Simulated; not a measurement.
# Sr on Pd(110): change of the work function, part 2 of 5

Aim: the work function of Pd(110) at several coverages of Sr (longbridge site), and the dipole that each adsorbate carries.

Plane-wave DFT, PBEsol, built-in PAW (the session's first sound run).

So far, work function, upper face (eV): step 2 (the clean slab) 4.83.

**3. Adsorbate added, k-mesh 4×6×1, coverage 0.25 ML**

System of this step: Sr/Pd(110). The cell holds 21 atoms: 20 Pd and 1 Sr. Cell: a = 7.780 Å, b = 5.501 Å, c = 26.281 Å, α = 90.0°, β = 90.0°, γ = 90.0°. Vacuum lies along c.

The clean slab as it ended is repeated in the plane and the adsorbate is set on one face; the cell's size fixes the coverage, and the k-mesh shrinks with it to keep the sampling density about even. Adsorbate and upper layers relax, since the dipole depends on the height.

The input, input.yaml:

```yaml
crystal:
  lattice:
    - [7.78, 0.0, 0.0]
    - [0.0, 5.5012907576, 0.0]
    - [0.0, 0.0, 26.2809534257]
  atoms:
    - { symbol: Pd, position: [0.0, 0.0, 0.3424533294] }
    - { symbol: Pd, position: [0.25, 0.25, 0.3947848665] }
    - { symbol: Pd, position: [0.0, 0.0, 0.4454482869] }
    - { symbol: Pd, position: [0.25, 0.25, 0.5002244719] }
    - { symbol: Pd, position: [0.0, 0.0, 0.5465072156] }
    - { symbol: Pd, position: [0.0, 0.5, 0.3424533294] }
    - { symbol: Pd, position: [0.25, 0.75, 0.3947848665] }
    - { symbol: Pd, position: [0.0, 0.5, 0.4454482869] }
    - { symbol: Pd, position: [0.25, 0.75, 0.5002244719] }
    - { symbol: Pd, position: [0.0, 0.5, 0.5465072156] }
    - { symbol: Pd, position: [0.5, 0.0, 0.3424533294] }
    - { symbol: Pd, position: [0.75, 0.25, 0.3947848665] }
    - { symbol: Pd, position: [0.5, 0.0, 0.4454482869] }
    - { symbol: Pd, position: [0.75, 0.25, 0.5002244719] }
    - { symbol: Pd, position: [0.5, 0.0, 0.5465072156] }
    - { symbol: Pd, position: [0.5, 0.5, 0.3424533294] }
    - { symbol: Pd, position: [0.75, 0.75, 0.3947848665] }
    - { symbol: Pd, position: [0.5, 0.5, 0.4454482869] }
    - { symbol: Pd, position: [0.75, 0.75, 0.5002244719] }
    - { symbol: Pd, position: [0.5, 0.5, 0.5465072156] }
    - { symbol: Sr, position: [0.25, 0.0, 0.6575466706] }
kpoints:
  mp_grid: { grid: [4, 6, 1] }
hamiltonian:
  xc: pbesol
scf:
  occupations: { method: fermi_dirac, width: 0.1 }
  convergence: { dr2_threshold: 1.0e-08 }
efield:
  axis: 3
  dipole_correction: true
  ramp_position: 0.97
  ramp_width: 0.06
relax:
  f_tol: 0.02
  max_steps: 60
  constraints: [{ sites: [0, 1, 5, 6, 10, 11, 15, 16] }]
output:
  bader: true
  dos: { projected: true, e_range: [-8, 4] }
  write_potential: true
  write_density: true
  volumetric_format: npy
  elf: true
```

Started as:

```
> dft run input.yaml --threads 4 --pin off --max-ram 12288MiB --backend cpu --events-out ev --progress --plain --runs-dir out
```

Numbers of over 12 decimals in the logs are rounded to 6 here.

The log of the run:

```text
[...]
Crystal: 21 atoms, lattice volume = 1124.826 Å³
Basis set: ecut = 420 eV, 21919 PW (Γ), exchange–correlation on 108×80×360 points (8 copies of the dense FFT grid, shifted against one another)
Bands: 222, of which v1, the nominal top of the filled ones, is band 185 counted from 1 (184 counted from 0)
Symmetry: 4 space group operations
[...]
k-points: 12 of 24
[...]
SCF iter   1: F=—  HF=-141616.333755 eV  |F-HF|=—  |Δ(HF+E_count)|=         —  Δρ=1.25e-2  dr2=1.01e1  ethr=1.77e-3  p=0.647 e·Å  D=1.04e-1 V/Å  ΔV_dip=-2.73 eV  dr2_dipole=2.25e-1  V_vac-E_F(+/−)=1.75/4.48 eV  ⟨swp⟩=8.2  Hψ=12396  notcnv=0  defer=71
[...]
SCF iter  14: F=-141615.821986 eV  HF=-141615.821986 eV  |F-HF|=2.90e-8  |Δ(HF+E_count)|=   1.44e-7  Δρ=3.52e-7  dr2=2.95e-9  ethr=2.70e-12  p=0.529 e·Å  D=8.51e-2 V/Å  ΔV_dip=-2.24 eV  dr2_dipole=1.48e-10  V_vac-E_F(+/−)=2.64/4.87 eV  ⟨swp⟩=20.4  Hψ=21013  notcnv=0
SCF 1 converged in 14 iterations: F = -141615.821986 eV  dr2 = 2.95e-9
[...]
relax step   1: F+E_penalty+E_count = -141615.82198616 eV  Δ(F+E_penalty+E_count) = +0.000e0 eV  max|allowed force component| = 1.827e0 eV/Å  Δτ_max = 0.0000 Å  (14 SCF iters, accepted)
[...]
iter 1 solved again at ethr=8.51e-5 eV; its pass at ethr=3.10e-3 eV (dr2=3.15e-1 eV) is discarded
[...]
SCF iter  12: F=-141616.248750 eV  HF=-141616.248750 eV  |F-HF|=1.07e-8  |Δ(HF+E_count)|=   1.10e-8  Δρ=4.79e-7  dr2=6.72e-9  ethr=2.70e-12  p=0.557 e·Å  D=8.96e-2 V/Å  ΔV_dip=-2.36 eV  dr2_dipole=2.33e-10  V_vac-E_F(+/−)=2.53/4.89 eV  ⟨swp⟩=15.5  Hψ=18643  notcnv=0
SCF 2 converged in 12 iterations: F = -141616.248750 eV  dr2 = 6.72e-9
[...]
relax step   2: F+E_penalty+E_count = -141616.24874954 eV  Δ(F+E_penalty+E_count) = -4.268e-1 eV  max|allowed force component| = 1.933e0 eV/Å  Δτ_max = 0.1949 Å  (12 SCF iters, accepted)
SCF iter   1: F=—  HF=-141616.653210 eV  |F-HF|=—  |Δ(HF+E_count)|=         —  Δρ=2.35e-3  dr2=2.06e-1  ethr=8.15e-4  p=0.557 e·Å  D=8.96e-2 V/Å  ΔV_dip=-2.36 eV  dr2_dipole=1.70e-3  V_vac-E_F(+/−)=2.54/4.90 eV  ⟨swp⟩=7.1  Hψ=7305  notcnv=0  defer=152
[...]
SCF iter  13: F=-141616.651035 eV  HF=-141616.651035 eV  |F-HF|=5.82e-9  |Δ(HF+E_count)|=   1.03e-8  Δρ=2.92e-7  dr2=2.93e-9  ethr=2.70e-12  p=0.585 e·Å  D=9.41e-2 V/Å  ΔV_dip=-2.47 eV  dr2_dipole=3.48e-10  V_vac-E_F(+/−)=2.43/4.90 eV  ⟨swp⟩=8.1  Hψ=15413  notcnv=0
SCF 3 converged in 13 iterations: F = -141616.651035 eV  dr2 = 2.93e-9
relax step   3: F+E_penalty+E_count = -141616.65103502 eV  Δ(F+E_penalty+E_count) = -4.023e-1 eV  max|allowed force component| = 1.907e0 eV/Å  Δτ_max = 0.1948 Å  (13 SCF iters, accepted)
[...]
relax step   4: F+E_penalty+E_count = -141617.03830340 eV  Δ(F+E_penalty+E_count) = -3.873e-1 eV  max|allowed force component| = 1.659e0 eV/Å  Δτ_max = 0.1967 Å  (12 SCF iters, accepted)
[...]
relax step   5: F+E_penalty+E_count = -141617.33455125 eV  Δ(F+E_penalty+E_count) = -2.962e-1 eV  max|allowed force component| = 1.183e0 eV/Å  Δτ_max = 0.1979 Å  (13 SCF iters, accepted)
[...]
relax step   6: F+E_penalty+E_count = -141617.54127987 eV  Δ(F+E_penalty+E_count) = -2.067e-1 eV  max|allowed force component| = 7.203e-1 eV/Å  Δτ_max = 0.2000 Å  (13 SCF iters, accepted)
[...]
relax step   7: F+E_penalty+E_count = -141617.64416080 eV  Δ(F+E_penalty+E_count) = -1.029e-1 eV  max|allowed force component| = 1.665e-1 eV/Å  Δτ_max = 0.2000 Å  (13 SCF iters, accepted)
[...]
relax step   8: F+E_penalty+E_count = -141617.64934379 eV  Δ(F+E_penalty+E_count) = -5.183e-3 eV  max|allowed force component| = 5.140e-2 eV/Å  Δτ_max = 0.0696 Å  (13 SCF iters, accepted)
SCF iter   1: F=—  HF=-141617.650919 eV  |F-HF|=—  |Δ(HF+E_count)|=         —  Δρ=6.02e-4  dr2=1.33e-2  ethr=2.99e-5  p=0.566 e·Å  D=9.10e-2 V/Å  ΔV_dip=-2.39 eV  dr2_dipole=2.36e-3  V_vac-E_F(+/−)=2.48/4.87 eV  ⟨swp⟩=3.0  Hψ=4743  notcnv=0  defer=192
[...]
SCF iter  10: F=-141617.650226 eV  HF=-141617.650226 eV  |F-HF|=1.39e-8  |Δ(HF+E_count)|=   2.14e-8  Δρ=5.81e-7  dr2=6.78e-9  ethr=2.70e-12  p=0.570 e·Å  D=9.17e-2 V/Å  ΔV_dip=-2.41 eV  dr2_dipole=1.03e-15  V_vac-E_F(+/−)=2.46/4.87 eV  ⟨swp⟩=15.4  Hψ=19395  notcnv=0
SCF 9 converged in 10 iterations: F = -141617.650226 eV  dr2 = 6.78e-9
relax step   9: F+E_penalty+E_count = -141617.65022554 eV  Δ(F+E_penalty+E_count) = -8.817e-4 eV  max|allowed force component| = 3.928e-3 eV/Å  Δτ_max = 0.0176 Å  (10 SCF iters, accepted)
NSCF: frozen V_eff on 12 k-points
[...]
SCF converged after 10 iterations
Free energy (F): -141617.650226 eV
[...]
Internal energy: -141616.339681 eV  (E = F + TS)
E sigma→0 (E₀):  -141616.994953 eV
Entropy (-TS):   -1.310545 eV (-62.407 meV/atom)
Fermi energy:    2.829258 eV
Dipole field:    D = 0.091716 V/Å  (p = 0.570123 e·Å, saw-weighted, corrected)
Work function:   Φ+ = 2.4610 eV   Φ− = 4.8714 eV
[...]
--- Forces (eV/Å), atoms counted from 1 ---
  atom   1  Pd     0.00412741     0.00000000     0.50912827
  atom   2  Pd     0.00000000     0.01192948    -0.50039321
  atom   3  Pd     0.00027637     0.00000000     0.00045665
  atom   4  Pd     0.00000000     0.00016945    -0.00022228
  atom   5  Pd     0.00229290     0.00000000     0.00047319
  atom   6  Pd     0.00333165     0.00000000     0.60696988
  atom   7  Pd     0.00000000    -0.01192948    -0.50039321
  atom   8  Pd    -0.00071180     0.00000000     0.00145357
  atom   9  Pd     0.00000000    -0.00016945    -0.00022228
  atom  10  Pd    -0.00007842     0.00000000     0.00111239
  atom  11  Pd    -0.00412741     0.00000000     0.50912827
  atom  12  Pd     0.00000000     0.03641363    -0.61642070
  atom  13  Pd    -0.00027637     0.00000000     0.00045665
  atom  14  Pd     0.00000000     0.00075288    -0.00392817
  atom  15  Pd    -0.00229290     0.00000000     0.00047319
  atom  16  Pd    -0.00333165     0.00000000     0.60696988
  atom  17  Pd     0.00000000    -0.03641363    -0.61642070
  atom  18  Pd     0.00071180     0.00000000     0.00145357
  atom  19  Pd     0.00000000    -0.00075288    -0.00392817
  atom  20  Pd     0.00007842     0.00000000     0.00111239
  atom  21  Sr     0.00000000     0.00000000     0.00272621
  max |Σ_I F_I| component: 1.46e-5 eV/Å
--- Band table (eV; the first three rows and the last of 12) ---
  k-point 0: bands = [... 181 lower, 2.8173, 2.8594, 2.8945, 2.9015, 2.9086, 2.9410, 2.9677, 3.0153, ... 33 higher]
  k-point 1: bands = [... 181 lower, 2.6767, 2.7034, 2.7926, 2.8409, 2.8464, 2.8645, 2.8788, 3.0131, ... 33 higher]
  k-point 2: bands = [... 181 lower, 2.5553, 2.6342, 2.6580, 2.6595, 2.9271, 2.9527, 2.9619, 3.0282, ... 33 higher]
  k-point 11: bands = [... 181 lower, 2.6331, 2.6754, 2.7013, 2.7170, 2.7202, 2.7385, 2.7454, 3.0706, ... 33 higher]
--- Relaxed structure (9 steps of the walk, 9 accepted, 0 SCFs on fresh bases) ---
  F+E_penalty+E_count = -141617.65022554 eV   max|allowed force component| = 3.928e-3 eV/Å
  atoms:
    - { symbol: Pd, position: [0.0, 0.0, 0.3424533294] }
    - { symbol: Pd, position: [0.25, 0.25, 0.3947848665] }
    - { symbol: Pd, position: [0.00286093, 0.0, 0.445264] }
    - { symbol: Pd, position: [0.25, 0.248763, 0.502952] }
    - { symbol: Pd, position: [-0.021749, 0.0, 0.547192] }
    - { symbol: Pd, position: [0.0, 0.5, 0.3424533294] }
    - { symbol: Pd, position: [0.25, 0.75, 0.3947848665] }
    - { symbol: Pd, position: [0.00441016, 0.5, 0.446228] }
    - { symbol: Pd, position: [0.25, 0.751237, 0.502952] }
    - { symbol: Pd, position: [-0.000634567, 0.5, 0.550131] }
    - { symbol: Pd, position: [0.5, 0.0, 0.3424533294] }
    - { symbol: Pd, position: [0.75, 0.25, 0.3947848665] }
    - { symbol: Pd, position: [0.497139, 0.0, 0.445264] }
    - { symbol: Pd, position: [0.75, 0.258435, 0.497934] }
    - { symbol: Pd, position: [0.521749, 0.0, 0.547192] }
    - { symbol: Pd, position: [0.5, 0.5, 0.3424533294] }
    - { symbol: Pd, position: [0.75, 0.75, 0.3947848665] }
    - { symbol: Pd, position: [0.495590, 0.5, 0.446228] }
    - { symbol: Pd, position: [0.75, 0.741565, 0.497934] }
    - { symbol: Pd, position: [0.500635, 0.5, 0.550131] }
    - { symbol: Sr, position: [0.25, 0.0, 0.610506] }
--- Bader charges: 21 sites ---
  site symbol  charge [e]  shift [e]
     0     Pd     -0.0154     0.0000
     1     Pd     -0.0045     0.0000
     2     Pd      0.0222     0.0000
     3     Pd     -0.0799     0.0001
     4     Pd     -0.2966     0.0001
     5     Pd     -0.0164     0.0000
     6     Pd     -0.0045     0.0000
     7     Pd      0.0264     0.0000
     8     Pd     -0.0799     0.0001
     9     Pd     -0.2205     0.0001
    10     Pd     -0.0154     0.0000
    11     Pd     -0.0020     0.0000
    12     Pd      0.0221     0.0000
    13     Pd     -0.0254     0.0000
    14     Pd     -0.2966     0.0001
    15     Pd     -0.0164     0.0000
    16     Pd     -0.0020     0.0000
    17     Pd      0.0265     0.0000
    18     Pd     -0.0254     0.0000
    19     Pd     -0.2205     0.0001
    20     Sr      1.2241     0.0001
  estimated error of the sums over rays = 5.8e-4 e
```

The job ended after 21 min (4 threads of Arm Neoverse V1, shared host; peak memory 6 GiB).

Relaxation path:

```csv
step,energy less that of the first step (eV),largest force component (eV/Å)
1,0.0000,1.8273
2,-0.4268,1.9328
3,-0.8290,1.9067
4,-1.2163,1.6593
5,-1.5126,1.1835
6,-1.7193,0.7203
7,-1.8222,0.1665
8,-1.8274,0.0514
9,-1.8282,0.0039
```

Forces are held to the 4 operations that the run works with; a distortion that breaks them can't arise in this run.

The atoms that moved most (Å):

| atom | dx | dy | dz | length |
| --- | --- | --- | --- | --- |
| Sr21 | 0.000 | 0.000 | -1.236 | 1.236 |
| Pd5 | -0.169 | 0.000 | 0.018 | 0.170 |
| Pd15 | 0.169 | 0.000 | 0.018 | 0.170 |
| Pd10 | -0.005 | 0.000 | 0.095 | 0.095 |
| Pd20 | 0.005 | 0.000 | 0.095 | 0.095 |
| Pd14 | 0.000 | 0.046 | -0.060 | 0.076 |
| Pd19 | 0.000 | -0.046 | -0.060 | 0.076 |
| Pd4 | 0.000 | -0.007 | 0.072 | 0.072 |

Final coordinates:

```xyz
21
Lattice="7.7800 0.0000 0.0000 0.0000 5.5013 0.0000 0.0000 0.0000 26.2810" Properties=species:S:1:pos:R:3
Pd    0.0000    0.0000    9.0000
Pd    1.9450    1.3753   10.3753
Pd    0.0223    0.0000   11.7020
Pd    1.9450    1.3685   13.2181
Pd   -0.1692    0.0000   14.3807
Pd    0.0000    2.7506    9.0000
Pd    1.9450    4.1260   10.3753
Pd    0.0343    2.7506   11.7273
Pd    1.9450    4.1328   13.2181
Pd   -0.0049    2.7506   14.4580
Pd    3.8900    0.0000    9.0000
Pd    5.8350    1.3753   10.3753
Pd    3.8677    0.0000   11.7020
Pd    5.8350    1.4217   13.0862
Pd    4.0592    0.0000   14.3807
Pd    3.8900    2.7506    9.0000
Pd    5.8350    4.1260   10.3753
Pd    3.8557    2.7506   11.7273
Pd    5.8350    4.0796   13.0862
Pd    3.8949    2.7506   14.4580
Sr    1.9450    0.0000   16.0447
```

Numbers from this step:

* energy at zero smearing: -141616.9950 eV
* work function, upper face: 2.461 eV
* work function, lower face: 4.871 eV
* dipole along the normal: 0.5701 e·Å
* step between the vacuum levels: -2.410 eV

Running mean over 1.375 Å of the planar mean; the ramp of the sawtooth is left out. Table of electron's electrostatic potential energy less the Fermi level by z:

| z (Å) | electron's electrostatic potential energy less the Fermi level (eV) |
| --- | --- |
| 3.5 | 4.87 |
| 4.0 | 4.87 |
| 4.5 | 4.87 |
| 5.0 | 4.87 |
| 5.5 | 4.87 |
| 6.0 | 4.85 |
| 6.5 | 4.81 |
| 7.0 | 4.64 |
| 7.5 | 3.89 |
| 8.0 | 1.05 |
| 8.5 | -3.74 |
| 9.0 | -7.13 |
| 9.5 | -8.12 |
| 10.0 | -8.37 |
| 10.5 | -8.68 |
| 11.0 | -8.89 |
| 11.5 | -8.71 |
| 12.0 | -8.21 |
| 12.5 | -8.00 |
| 13.0 | -8.47 |
| 13.5 | -9.27 |
| 14.0 | -9.27 |
| 14.5 | -7.73 |
| 15.0 | -4.62 |
| 15.5 | -2.08 |
| 16.0 | -1.22 |
| 16.5 | -0.392 |
| 17.0 | 1.21 |
| 17.5 | 2.10 |
| 18.0 | 2.33 |
| 18.5 | 2.41 |
| 19.0 | 2.44 |
| 19.5 | 2.45 |
| 20.0 | 2.46 |
| 20.5 | 2.46 |
| 21.0 | 2.46 |
| 21.5 | 2.46 |
| 22.0 | 2.46 |
| 22.5 | 2.46 |
| 23.0 | 2.46 |

The density of states has structure finer than the step of the table below, so its rows give means over 0.25 eV, whole bins alone (the curve runs from -8 to 1.98 eV). Peaks (eV: height): -3.400: 64.8, -2.350: 75.1, -2.290: 63.4, -2.140: 72.3, -1.290: 55.2, -0.210: 58.2, 0.030: 58.4.

The density of states by energy, zero at the Fermi level; means over each step:

```
energy (eV)  density of states (states/eV a cell)
      -6.75                                     0
      -6.50                                 0.737
      -6.25                                  1.70
      -6.00                                  1.86
      -5.75                                  1.92
      -5.50                                  2.24
      -5.25                                  3.83
      -5.00                                  15.0
      -4.75                                  32.3
      -4.50                                  32.4
      -4.25                                  33.4
      -4.00                                  34.4
      -3.75                                  26.3
      -3.50                                  34.3
      -3.25                                  45.2
      -3.00                                  38.0
      -2.75                                  37.7
      -2.50                                  49.6
      -2.25                                  53.2
      -2.00                                  38.7
      -1.75                                  33.1
      -1.50                                  42.9
      -1.25                                  46.3
      -1.00                                  41.0
      -0.75                                  45.0
      -0.50                                  46.8
      -0.25                                  50.1
       0.00                                  47.9
       0.25                                  10.1
       0.50                                  6.46
       0.75                                  7.75
       1.00                                  5.42
       1.25                                  7.08
       1.50                                  6.26
       1.75                                  8.13
```

Projected DOS per atom over height of the atomic layer and energy from the Fermi level. Layers: Pd4 Pd4 Pd4 Pd4 Pd4 Sr from below.

Ten even steps from '_' (0.00 states/eV) to '@' (3.01 states/eV), each cell a mean:
```
____________
____________
____________
____________
######**++..
@@##==####__
%%++++++##..
@@++**++%%..
##--====##__
@@######%%__
++****++**__
**%%==##**__
::++==++++__
::**##**--__
..++@@**::__
__..::::..__
____________
____________
____________
____________
____________
____________
```
Columns: height of the atomic layer (Å) from 9 to 16.0 (not evenly spaced); rows upwards: energy from the Fermi level (eV) from -7.96 to 1.95.

Electrostatic potential energy in the ca plane at fractional y = 0.000, with atoms of Pd and Sr within 0.2 Å of it. With pseudopotentials it is smooth inside the atoms' cores, unlike the true potential.

Ten even steps from '0' (-62 eV) to '9' (7 eV), each cell a mean:
```
99841026996201489730016999999999999999999999
99974458998644799852247999999999999999999999
99998889999888999986679999999999999999999999
99999999999999999999999999999999999999999999
99999999999999999999999999999999999999999999
99999999999999999999999999999999999999999999
99999999999999999999999999999999999999999999
99998889999888999986679999999999999999999999
99974358998544699852137999999999999999999999
99841026896201489730016999999999999999999999
99840015896100379840026999999999999999999999
99852137997312589964358999999999999999999999
99986678999766899998888888899999999999999999
99999999999999999999998534689999999999999999
99999999999999999999986000278999999999999999
99999999999999999999984000178999999999999999
99999999999999999999986100378999999999999999
99999999999999999999998534689999999999999999
99986678998756899998788888899999999999999999
99852137997312589964358999999999999999999999
99840015896100379840026999999999999999999999
```
Columns run along c (16.0 Å, from fractional 0.28 to 0.88 of the cell; values clipped at the 3rd and 97th percentile), rows up along a (7.8 Å). Atoms in or near the plane, at fractional coordinates: Pd at (0.34, 0.00), Pd at (0.45, 0.00), Pd at (0.55, 0.98), Pd at (0.34, 0.50), Pd at (0.45, 0.50), Pd at (0.55, 0.52), Sr at (0.61, 0.25).

ELF in the ca plane at fractional y = 0.000, with atoms of Pd and Sr within 0.2 Å of it. It is the smooth field of the valence electrons, not physical close to the nuclei.

Ten even steps from '0' (0.00) to '9' (0.85), each cell a mean:
```
01355454224555532354355322110000000000000000
01245653222465322256663221110000000000000000
00123322222233222234432111100000000000000000
00111222222222222222211110000000000000000000
00011122222211222222111000000000000000000000
00011122222211222222111000000000000000000000
00111222222222222222211110000000000000000000
00123322222233222234432111100000000000000000
01245653222465422256563222110000000000000000
01355454224545532354355322110000000000000000
01354354224534532355464321100000000000000000
01256554223555522245553211100000000000000000
01134542222354322223332245420000000000000000
00112222222222222222213899962000000000000000
00011122222211222222117967983000000000000000
00011122222211122222128713994100000000000000
00011122222211222222117967983000000000000000
00112222222222222222213799962000000000000000
01134542222354322223332245420000000000000000
01256554223556522245654211000000000000000000
01354355224534532355465321100000000000000000
```
Columns run along c (16.0 Å, from fractional 0.28 to 0.88 of the cell), rows up along a (7.8 Å). Atoms in or near the plane, at fractional coordinates: Pd at (0.34, 0.00), Pd at (0.45, 0.00), Pd at (0.55, 0.98), Pd at (0.34, 0.50), Pd at (0.45, 0.50), Pd at (0.55, 0.52), Sr at (0.61, 0.25).

Valence density in the ca plane at fractional y = 0.000, with atoms of Pd and Sr within 0.2 Å of it. It is the smooth field of the valence electrons, not physical close to the nuclei.

Values in e/Å³, 11 rows by 16 columns, each cell a mean:
```
 0  5  4  1  6  2  2  9  1  0  0  0  0  0  0  0
 0  0  0  0  0  0  0  1  0  0  0  0  0  0  0  0
 0  0  0  0  0  0  0  0  0  0  0  0  0  0  0  0
 0  0  0  0  0  0  0  0  0  0  0  0  0  0  0  0
 0  3  3  0  4  1  2  7  0  0  0  0  0  0  0  0
 0  8  6  1 11  3  2  9  1  0  0  0  0  0  0  0
 0  2  1  0  3  1  0  1  0  0  0  0  0  0  0  0
 0  0  0  0  0  0  0  0  2  2  0  0  0  0  0  0
 0  0  0  0  0  0  0  0  2  2  0  0  0  0  0  0
 0  1  1  0  1  0  0  1  1  0  0  0  0  0  0  0
 0  7  5  1 10  3  2  7  1  0  0  0  0  0  0  0
```
Columns run along c (16.0 Å, from fractional 0.28 to 0.88 of the cell), rows up along a (7.8 Å). Atoms in or near the plane, at fractional coordinates: Pd at (0.34, 0.00), Pd at (0.45, 0.00), Pd at (0.55, 0.98), Pd at (0.34, 0.50), Pd at (0.45, 0.50), Pd at (0.55, 0.52), Sr at (0.61, 0.25).

The relaxation took 9 steps and lowered the energy by 1.8 eV; the largest force on the free atoms ends at 0.0039 eV/Å.

By hand: a sheet of dipoles makes a step −p/(ε₀A) in the electron's potential. With e/ε₀ = 180.95 V·Å, p = 0.5701 e·Å and A = 42.80 Å², that is −180.95 × (0.5701) / 42.80 = -2.410 eV, and the two vacuum levels of the run differ by -2.410 eV.

The covered face has 2.46 eV, -2.37 eV against the clean one; the bare back face has moved by +0.08 eV, a measure of how thin the slab is.

[end of part 2 of 5]

[Logs are printed without paths, hosts, clocks, repeated set-up lines and the standing remarks that a program may print on its own settings, such as how far it seeks lower states.]

[Hosts, paths, dates, database ids (printed as entryN), source tags and the programs' standing remarks are cut or masked in the printed files.]

[Maps of the electrostatic potential energy from the program leave out the sawtooth potential of an applied field or a dipole correction, so their vacuum need not be flat; planar profiles and work functions include it.]
